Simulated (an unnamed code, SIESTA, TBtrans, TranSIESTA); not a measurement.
# 2 layers of Ta in Al(111), on the host's in-plane sites: electron transport

Aim: how much does the transmission of 2 layers of Ta in Al(111), on the host's in-plane sites hang on the level of theory? The current runs along the third cell vector; the first and last atoms are layers of the leads.

Calculated with SIESTA 5.4.2, TranSIESTA 5.4.2, TBtrans 5.4.2 and the unnamed code; PBE, numerical atomic orbitals (DZP), PseudoDojo norm-conserving files converted to PSML; other levels are named step by step, in the first sound run; inputs show where later runs differ.

This is a report of a sequence of runs, with most program output left out.

### 1. The starting structure

The cell holds 15 atoms: 13 Al and 2 Ta. Its edges and angles: a = 2.857 Å, b = 2.857 Å, c = 35.500 Å, α = 90.0°, β = 90.0°, γ = 60.0°. Regions: left electrode layer, 3 atoms (3 Al); scattering region, 9 atoms (7 Al and 2 Ta); right electrode layer, 3 atoms (3 Al). The structure's axis is c.

Structure file:

```xyz
15
Lattice="2.8567 0.0000 0.0000 1.4284 2.4740 0.0000 0.0000 0.0000 35.5003" Properties=species:S:1:pos:R:3 pbc="T T T"
Al    0.0000    0.0000    1.1662
Al    1.4284    0.8247    3.4987
Al    2.8567    1.6493    5.8312
Al    0.0000    0.0000    8.1637
Al    1.4284    0.8247   10.4962
Al    2.8567    1.6493   12.8287
Ta    0.0000    0.0000   15.2894
Ta    1.4284    0.8247   17.8784
Al    2.8567    1.6493   20.3391
Al    0.0000    0.0000   22.6716
Al    1.4284    0.8247   25.0041
Al    2.8567    1.6493   27.3366
Al    0.0000    0.0000   29.6691
Al    1.4284    0.8247   32.0016
Al    2.8567    1.6493   34.3341
```

### 2. The electrode

First the electrode alone: a periodic run of one principal layer, saved for the self-energies. Its Fermi level is the reference for all that follows.

The input, ELEC.fdf:

```
SystemLabel ELEC
NumberOfAtoms 3
NumberOfSpecies 2
%block ChemicalSpeciesLabel
  1 13 Al
  2 73 Ta
%endblock ChemicalSpeciesLabel
LatticeConstant 1.0 Ang
%block LatticeVectors
  2.856711 0.000000 0.000000
  1.428356 2.473985 0.000000
  0.000000 0.000000 6.997485
%endblock LatticeVectors
AtomicCoordinatesFormat Ang
%block AtomicCoordinatesAndAtomicSpecies
  0.000000 0.000000 1.166248 1
  1.428356 0.824662 3.498743 1
  2.856711 1.649323 5.831238 1
%endblock AtomicCoordinatesAndAtomicSpecies
XC.Functional GGA
XC.Authors PBE
PAO.BasisSize DZP
PAO.EnergyShift 0.01 Ry
PAO.SplitNorm 0.15
Mesh.Cutoff 300 Ry
ElectronicTemperature 300 K
Spin non-polarized
MaxSCFIterations 200
SCF.MustConverge true
SCF.DM.Tolerance 0.0001
SCF.H.Tolerance 0.001 eV
SCF.Mixer.Method Pulay
SCF.Mixer.Weight 0.05
SCF.Mixer.History 10
WriteMullikenPop 1
%block kgrid.MonkhorstPack
  10 0 0 0.0
  0 10 0 0.0
  0 0 14 0.0
%endblock kgrid.MonkhorstPack
Diag.ParallelOverK true
TS.HS.Save true
TS.DE.Save true
```

On the command line:

```sh
$ OMP_NUM_THREADS=1 mpirun -n 4 siesta ELEC.fdf > dzp.lead.out
```

The job ended (4 MPI ranks of Arm Neoverse V2, shared host).

Numbers from this step:

```
free energy                                    : -188.9257 eV
Fermi energy                                   : -4.557 eV
orbitals                                       : 39
largest coupling past the next principal layer : 1.08e-7 eV
```

SIESTA lists orbital radii in bohr. The longest on the lead's atoms, 7.97 bohr, is 4.22 Å, so two such orbitals overlap up to 8.43 Å; the nearest atoms of layers two apart are 9.47 Å apart. The projectors of the pseudopotentials let the Hamiltonian reach a little farther than the overlap.

A principal layer may touch only the next one. The stored Hamiltonian's elements past the next layer are 1.1e-7 eV at most, small enough to leave out.

### 3. Self-consistent junction, 0 V, case PBE, DZP

This step: PBE, numerical atomic orbitals (DZP), PseudoDojo norm-conserving files converted to PSML; open system by non-equilibrium Green functions (TranSIESTA 5.4.2).

Now the junction itself. A periodic cycle gives a start, then the density is found from Green functions with open boundaries, summed on a complex contour that starts below the deepest valence shell.

The input, DEV.fdf:

```
SystemLabel DEV
NumberOfAtoms 15
NumberOfSpecies 2
%block ChemicalSpeciesLabel
  1 13 Al
  2 73 Ta
%endblock ChemicalSpeciesLabel
LatticeConstant 1.0 Ang
%block LatticeVectors
  2.856711 0.000000 0.000000
  1.428356 2.473985 0.000000
  0.000000 0.000000 35.500303
%endblock LatticeVectors
AtomicCoordinatesFormat Ang
%block AtomicCoordinatesAndAtomicSpecies
  0.000000 0.000000 1.166248 1
  1.428356 0.824662 3.498743 1
  2.856711 1.649323 5.831238 1
  0.000000 0.000000 8.163733 1
  1.428356 0.824662 10.496228 1
  2.856711 1.649323 12.828723 1
  0.000000 0.000000 15.289437 2
  1.428356 0.824662 17.878371 2
  2.856711 1.649323 20.339085 1
  0.000000 0.000000 22.671580 1
  1.428356 0.824662 25.004075 1
  2.856711 1.649323 27.336570 1
  0.000000 0.000000 29.669065 1
  1.428356 0.824662 32.001560 1
  2.856711 1.649323 34.334056 1
%endblock AtomicCoordinatesAndAtomicSpecies
XC.Functional GGA
XC.Authors PBE
PAO.BasisSize DZP
PAO.EnergyShift 0.01 Ry
PAO.SplitNorm 0.15
Mesh.Cutoff 300 Ry
ElectronicTemperature 300 K
Spin non-polarized
MaxSCFIterations 200
SCF.MustConverge true
SCF.DM.Tolerance 0.002
SCF.H.Tolerance 0.03 eV
TS.SCF.DM.Tolerance 0.0001
TS.SCF.H.Tolerance 2.205e-04 Ry
SCF.Mixer.Method Pulay
SCF.Mixer.Weight 0.05
SCF.Mixer.History 10
WriteMullikenPop 1
%block kgrid.MonkhorstPack
  10 0 0 0.0
  0 10 0 0.0
  0 0 2 0.0
%endblock kgrid.MonkhorstPack
%block TS.Elecs
  Left
  Right
%endblock TS.Elecs
%block TS.Elec.Left
  HS ELEC.TSHS
  DM-init bulk
  chemical-potential Left
  semi-inf-direction -A3
  electrode-position 1
  bulk true
  Eta 0.0001 eV
  Out-of-core true
  tbt.Out-of-core false
%endblock TS.Elec.Left
%block TS.Elec.Right
  HS ELEC.TSHS
  DM-init bulk
  chemical-potential Right
  semi-inf-direction +A3
  electrode-position end -1
  bulk true
  Eta 0.0001 eV
  Out-of-core true
  tbt.Out-of-core false
%endblock TS.Elec.Right
%block TS.ChemPots
  Left
  Right
%endblock TS.ChemPots
%block TS.ChemPot.Left
  mu V/2
  contour.eq
    begin
      C-Left
      T-Left
    end
%endblock TS.ChemPot.Left
%block TS.Contour.C-Left
  part circle
  from -90.0 eV + V/2 to -10 kT + V/2
  points 40
  method g-legendre
%endblock TS.Contour.C-Left
%block TS.Contour.T-Left
  part tail
  from prev to inf
  points 10
  method g-fermi
%endblock TS.Contour.T-Left
%block TS.ChemPot.Right
  mu -V/2
  contour.eq
    begin
      C-Right
      T-Right
    end
%endblock TS.ChemPot.Right
%block TS.Contour.C-Right
  part circle
  from -90.0 eV - V/2 to -10 kT - V/2
  points 40
  method g-legendre
%endblock TS.Contour.C-Right
%block TS.Contour.T-Right
  part tail
  from prev to inf
  points 10
  method g-fermi
%endblock TS.Contour.T-Right
TS.Elecs.Neglect.Principal true
TS.Contours.Eq.Pole 2.5 eV
%block TS.Contours.nEq
  neq
%endblock TS.Contours.nEq
%block TS.Contour.nEq.neq
  part line
  from -|V|/2 - 5 kT to |V|/2 + 5 kT
  delta 0.02 eV
  method mid-rule
%endblock TS.Contour.nEq.neq
Diag.ParallelOverK true
SaveElectrostaticPotential true
DM.UseSaveDM true
SolutionMethod transiesta
TS.Voltage 0 eV
TS.SCF.dQ.Converge false
TS.Contours.nEq.Eta 0.005 eV
```

On the command line:

```sh
$ OMP_NUM_THREADS=1 mpirun -n 4 siesta DEV.fdf > dzp.scf0.out
```

Hardware: 4 MPI ranks.

This step gave:

```
orbitals                         : 207
excess charge of the open region : 8.87e-4 e
```

The open region is not held to a fixed charge; it ends 8.9e-4 electron over neutrality, which is small.

### 4. T(E) at 0 V, case PBE, DZP

This step: PBE, numerical atomic orbitals (DZP), PseudoDojo norm-conserving files converted to PSML; open system by non-equilibrium Green functions (TBtrans 5.4.2).

With the Hamiltonian fixed, the transmission follows on an energy grid along the real axis; no further self-consistency is needed.

The input, TBT.fdf:

```
TS.Voltage 0 eV
%block TBT.k
  18 0 0 0.0
  0 18 0 0.0
  0 0 1 0.0
%endblock TBT.k
%block TBT.Contour.line
  from -1.02 eV to 1.02 eV
  delta 0.04 eV
  method mid-rule
%endblock TBT.Contour.line
TBT.T.Bulk true
TBT.DOS.Gf true
TBT.T.Eig 0
TBT.Elecs.Eta 0.0001 eV
%include DEV.fdf
```

On the command line:

```sh
$ OMP_NUM_THREADS=1 mpirun -n 4 tbtrans TBT.fdf > dzp.tbt0.out
```

This step gave:

```yaml
transmission_at_the_fermi_level: 0.5917
open_channels_of_the_lead: 1.299
conductance: 0.5921 G₀
conductance_per_area: 6.49e14 S/m²
```

One spin. The transmission by energy, zero at the Fermi level:

| energy (eV) | transmission |
| --- | --- |
| -1.000 | 0.662 |
| -0.960 | 0.632 |
| -0.880 | 0.571 |
| -0.840 | 0.557 |
| -0.800 | 0.536 |
| -0.720 | 0.565 |
| -0.680 | 0.571 |
| -0.640 | 0.543 |
| -0.560 | 0.528 |
| -0.520 | 0.548 |
| -0.440 | 0.548 |
| -0.400 | 0.554 |
| -0.360 | 0.565 |
| -0.280 | 0.597 |
| -0.240 | 0.595 |
| -0.200 | 0.580 |
| -0.120 | 0.603 |
| -0.080 | 0.620 |
| -0.040 | 0.597 |
| 0.000 | 0.592 |
| 0.040 | 0.577 |
| 0.080 | 0.584 |
| 0.120 | 0.611 |
| 0.200 | 0.638 |
| 0.240 | 0.659 |
| 0.280 | 0.635 |
| 0.360 | 0.617 |
| 0.400 | 0.579 |
| 0.440 | 0.571 |
| 0.520 | 0.541 |
| 0.560 | 0.541 |
| 0.600 | 0.565 |
| 0.640 | 0.536 |
| 0.680 | 0.507 |
| 0.720 | 0.503 |
| 0.800 | 0.477 |
| 0.840 | 0.473 |
| 0.880 | 0.487 |
| 0.960 | 0.449 |
| 1.000 | 0.446 |

At the mean Fermi level; k in fractions of b1, b2. Transmission by k, the first 40 of 164 rows:

| k1 | k2 | weight | t |
| --- | --- | --- | --- |
| -0.4444 | 4.23e-17 | 0.006173 | 0.3598 |
| -0.3889 | 6.64e-17 | 0.006173 | 0.7958 |
| -0.3333 | 4.05e-17 | 0.006173 | 0.1257 |
| -0.2778 | 2.93e-17 | 0.006173 | 0.6147 |
| -0.2222 | 2.11e-17 | 0.006173 | 0.9735 |
| -0.1667 | 2.03e-17 | 0.006173 | 0.5009 |
| -0.1111 | 1.06e-17 | 0.006173 | 0.05092 |
| -0.05556 | 5.28e-18 | 0.006173 | 0.03439 |
| 0 | 0 | 0.003086 | 0.03512 |
| 0.5 | -4.75e-17 | 0.003086 | 1.326 |
| -0.4444 | 0.05556 | 0.006173 | 1.268 |
| -0.3889 | 0.05556 | 0.006173 | 0.9829 |
| -0.3333 | 0.05556 | 0.006173 | 0.4119 |
| -0.2778 | 0.05556 | 0.006173 | 0.9898 |
| -0.2222 | 0.05556 | 0.006173 | 0.9953 |
| -0.1667 | 0.05556 | 0.006173 | 0.7989 |
| -0.1111 | 0.05556 | 0.006173 | 0.7127 |
| -0.05556 | 0.05556 | 0.006173 | 0.04206 |
| 0 | 0.05556 | 0.006173 | 0.03439 |
| 0.05556 | 0.05556 | 0.006173 | 0.03439 |
| 0.1111 | 0.05556 | 0.006173 | 0.04206 |
| 0.1667 | 0.05556 | 0.006173 | 0.7125 |
| 0.2222 | 0.05556 | 0.006173 | 0.7989 |
| 0.2778 | 0.05556 | 0.006173 | 0.9953 |
| 0.3333 | 0.05556 | 0.006173 | 0.9896 |
| 0.3889 | 0.05556 | 0.006173 | 0.4119 |
| 0.4444 | 0.05556 | 0.006173 | 0.9829 |
| 0.5 | 0.05556 | 0.006173 | 1.268 |
| -0.4444 | 0.1111 | 0.006173 | 1.31 |
| -0.3889 | 0.1111 | 0.006173 | 0.3133 |
| -0.3333 | 0.1111 | 0.006173 | 0.7109 |
| -0.2778 | 0.1111 | 0.006173 | 0.2999 |
| -0.2222 | 0.1111 | 0.006173 | 0.9912 |
| -0.1667 | 0.1111 | 0.006173 | 0.2273 |
| -0.1111 | 0.1111 | 0.006173 | 0.1053 |
| -0.05556 | 0.1111 | 0.006173 | 0.7125 |
| 0 | 0.1111 | 0.006173 | 0.05092 |
| 0.05556 | 0.1111 | 0.006173 | 0.04206 |
| 0.1111 | 0.1111 | 0.006173 | 0.05092 |
| 0.1667 | 0.1111 | 0.006173 | 0.7126 |

Mulliken DOS an atom, one spin over height of the atomic layer and energy from the Fermi level.

Ten even steps from '_' (0.14 states/eV) to '@' (0.93 states/eV), each cell a mean:
```
..____....____....
______::::____....
______....________
______::::________
______----________
______::::________
______====________
______====________
______++++________
______++++________
______====________
______++++________
__..__****__....__
______++++________
______====________
______++++________
______****________
__....++++......__
____..****..______
______====________
______++++________
______@@@@________
```
Columns: height of the atomic layer (Å) from 8.16 to 27.3 (not evenly spaced); rows upwards: energy from the Fermi level (eV) from -1 to 1.

One spin. The open channels of the lead by energy, zero at the Fermi level:

| energy (eV) | open channels of the lead |
| --- | --- |
| -1.000 | 1.24 |
| -0.920 | 1.21 |
| -0.800 | 1.24 |
| -0.720 | 1.28 |
| -0.600 | 1.24 |
| -0.520 | 1.24 |
| -0.440 | 1.28 |
| -0.320 | 1.28 |
| -0.240 | 1.28 |
| -0.160 | 1.34 |
| -0.040 | 1.37 |
| 0.000 | 1.30 |
| 0.040 | 1.30 |
| 0.160 | 1.41 |
| 0.240 | 1.43 |
| 0.320 | 1.43 |
| 0.440 | 1.48 |
| 0.520 | 1.48 |
| 0.600 | 1.48 |
| 0.720 | 1.45 |
| 0.800 | 1.48 |
| 0.920 | 1.60 |
| 1.000 | 1.54 |

One spin; device region. Density of states, device against energy, zero at the Fermi level; read off at these points:

| energy (eV) | density of states, device (states/eV) |
| --- | --- |
| -1.000 | 2.64 |
| -0.960 | 3.60 |
| -0.920 | 2.67 |
| -0.800 | 2.25 |
| -0.720 | 2.46 |
| -0.640 | 3.62 |
| -0.600 | 2.59 |
| -0.520 | 2.66 |
| -0.440 | 2.47 |
| -0.320 | 2.22 |
| -0.240 | 2.86 |
| -0.160 | 3.09 |
| -0.040 | 2.49 |
| 0.000 | 2.60 |
| 0.040 | 2.26 |
| 0.160 | 2.34 |
| 0.240 | 2.36 |
| 0.320 | 2.17 |
| 0.400 | 2.78 |
| 0.440 | 2.03 |
| 0.520 | 1.94 |
| 0.600 | 2.40 |
| 0.720 | 1.79 |
| 0.800 | 1.79 |
| 0.920 | 2.08 |
| 1.000 | 1.97 |

The conductance is 0.592 G0. By hand: With G0 = 2e²/h = 77.48 µS, G = 0.592 × 77.48 µS = 45.9 µS, a resistance of 21.8 kΩ a cell. Per area that is a resistance of 0.00154 Ω µm², or 0.855 fΩ m² once the contact resistance of the lead's 1.330 channels (thermal mean) is taken off.

### 5. The same cell by plane waves

This step: PBE, plane waves with PAW; transmission by layers (unnamed code).

Plane waves have no basis tied to the atoms, so this run checks the orbital bases from outside. It uses PAW potentials and a periodic cell whose end atoms stand for the leads. Level: PBE, plane waves with PAW; transmission by layers.

The input, input.yaml:

```yaml
crystal:
  lattice:
    - [2.856711396, 0.0, 0.0]
    - [1.428355698, 2.4739846402, 0.0]
    - [0.0, 0.0, 35.5003030665]
  atoms:
    - { symbol: Al, position: [0.0, 0.0, 0.032851763] }
    - { symbol: Al, position: [0.333333333, 0.333333333, 0.0985552891] }
    - { symbol: Al, position: [0.666666667, 0.666666667, 0.1642588151] }
    - { symbol: Al, position: [0.0, 0.0, 0.2299623412] }
    - { symbol: Al, position: [0.333333333, 0.333333333, 0.2956658673] }
    - { symbol: Al, position: [0.666666667, 0.666666667, 0.3613693933] }
    - { symbol: Ta, position: [0.0, 0.0, 0.4306846967] }
    - { symbol: Ta, position: [0.333333333, 0.333333333, 0.5036117773] }
    - { symbol: Al, position: [0.666666667, 0.666666667, 0.5729270806] }
    - { symbol: Al, position: [0.0, 0.0, 0.6386306067] }
    - { symbol: Al, position: [0.333333333, 0.333333333, 0.7043341327] }
    - { symbol: Al, position: [0.666666667, 0.666666667, 0.7700376588] }
    - { symbol: Al, position: [0.0, 0.0, 0.8357411849] }
    - { symbol: Al, position: [0.333333333, 0.333333333, 0.9014447109] }
    - { symbol: Al, position: [0.666666667, 0.666666667, 0.967148237] }
kpoints:
  mp_grid: { grid: [10, 10, 1] }
hamiltonian:
  xc: pbe
scf:
  occupations: { method: fermi_dirac, width: 0.05 }
output:
  transmission: { leads: [[0, 3]], e_range: [-1.0, 1.0], de: 0.04, kmesh: [18, 18] }
  write_potential: true
  write_density: true
  volumetric_format: npy
```

On the command line:

```sh
$ dft run input.yaml --threads 4 --pin off --max-ram 7168MiB --backend cpu --events-out ev --progress --plain --runs-dir out
```

Elapsed: 28 s, on 4 threads; peak memory 0.67 GiB.

This step gave:

| Property | Result |
| --- | --- |
| free energy | -26851.8213 eV |
| transmission at the Fermi level | 0.5916 |

One spin. Table of transmission by energy, zero at the Fermi level:

energy (eV), transmission and a bar from the least value:
```
   -1.000      0.671 ##############################
   -0.960      0.674 ##############################
   -0.880      0.580 ##################
   -0.840      0.562 ################
   -0.800      0.543 #############
   -0.720      0.568 ################
   -0.680      0.558 ###############
   -0.640      0.540 #############
   -0.560      0.530 ############
   -0.520      0.546 ##############
   -0.440      0.541 #############
   -0.400      0.554 ###############
   -0.360      0.563 ################
   -0.280      0.586 ###################
   -0.240      0.594 ####################
   -0.200      0.584 ##################
   -0.120      0.607 #####################
   -0.080      0.623 #######################
   -0.040      0.601 #####################
    0.000      0.592 ####################
    0.040      0.584 ###################
    0.080      0.584 ###################
    0.120      0.608 ######################
    0.200      0.639 ##########################
    0.240      0.670 #############################
    0.280      0.644 ##########################
    0.360      0.624 ########################
    0.400      0.588 ###################
    0.440      0.575 #################
    0.520      0.527 ###########
    0.560      0.534 ############
    0.600      0.565 ################
    0.640      0.527 ###########
    0.680      0.513 ##########
    0.720      0.480 #####
    0.800      0.465 ###
    0.840      0.460 ###
    0.880      0.462 ###
    0.960      0.442 
    1.000      0.438
```

One spin. Table of open channels of the lead by energy, zero at the Fermi level:

energy (eV), open channels of the lead and a bar from the least value:
```
   -1.000       1.24 ###
   -0.960       1.24 ###
   -0.880       1.21 
   -0.840       1.21 
   -0.800       1.24 ###
   -0.720       1.28 ######
   -0.680       1.28 ######
   -0.640       1.24 ###
   -0.560       1.24 ###
   -0.520       1.26 ####
   -0.440       1.24 ###
   -0.400       1.28 ######
   -0.360       1.24 ###
   -0.280       1.35 ###########
   -0.240       1.28 ######
   -0.200       1.32 #########
   -0.120       1.37 #############
   -0.080       1.37 #############
   -0.040       1.37 #############
    0.000       1.34 ##########
    0.040       1.30 #######
    0.080       1.37 #############
    0.120       1.37 #############
    0.200       1.43 #################
    0.240       1.43 #################
    0.280       1.43 #################
    0.360       1.48 #####################
    0.400       1.52 ########################
    0.440       1.48 #####################
    0.520       1.48 #####################
    0.560       1.48 #####################
    0.640       1.48 #####################
    0.680       1.48 #####################
    0.720       1.48 #####################
    0.800       1.48 #####################
    0.840       1.56 ###########################
    0.880       1.60 ##############################
    0.960       1.54 ##########################
    1.000       1.54 ##########################
```

The transmission at the Fermi level is 0.592.

At the Fermi level the transmission is 0.592.

### 6. Self-consistent junction, 0 V, case basis SZ

This step: PBE, numerical atomic orbitals (SZ), PseudoDojo norm-conserving files converted to PSML; open system by non-equilibrium Green functions (TranSIESTA 5.4.2).

Changed here: basis SZ. A smaller basis is cheaper as a rule and a larger one more complete; the conductance shows what that is worth. The electrode was run again at this level first.

Edit DEV.fdf of step 3 so:

```diff
@@ -33,3 +33,3 @@
 XC.Authors PBE
-PAO.BasisSize DZP
+PAO.BasisSize SZ
 PAO.EnergyShift 0.01 Ry
```

On the command line:

```sh
$ OMP_NUM_THREADS=1 mpirun -n 4 siesta DEV.fdf > sz.scf0.out
```

The open region is not held to a fixed charge; it ends 0.0017 electron over neutrality, which is small. The largest force on an atom between the electrode layers and over 3 Å from them is 1.4 eV/Å, so this geometry lies well off its minimum at this level.

(Part 1 of 2 ends here.)

[Logs are printed without paths, hosts, clocks, repeated set-up lines and the standing remarks that a program may print on its own settings, such as how far it seeks lower states.]

[Hosts, paths, dates, database ids (printed as entryN), source tags and the programs' standing remarks are cut or masked in the printed files.]
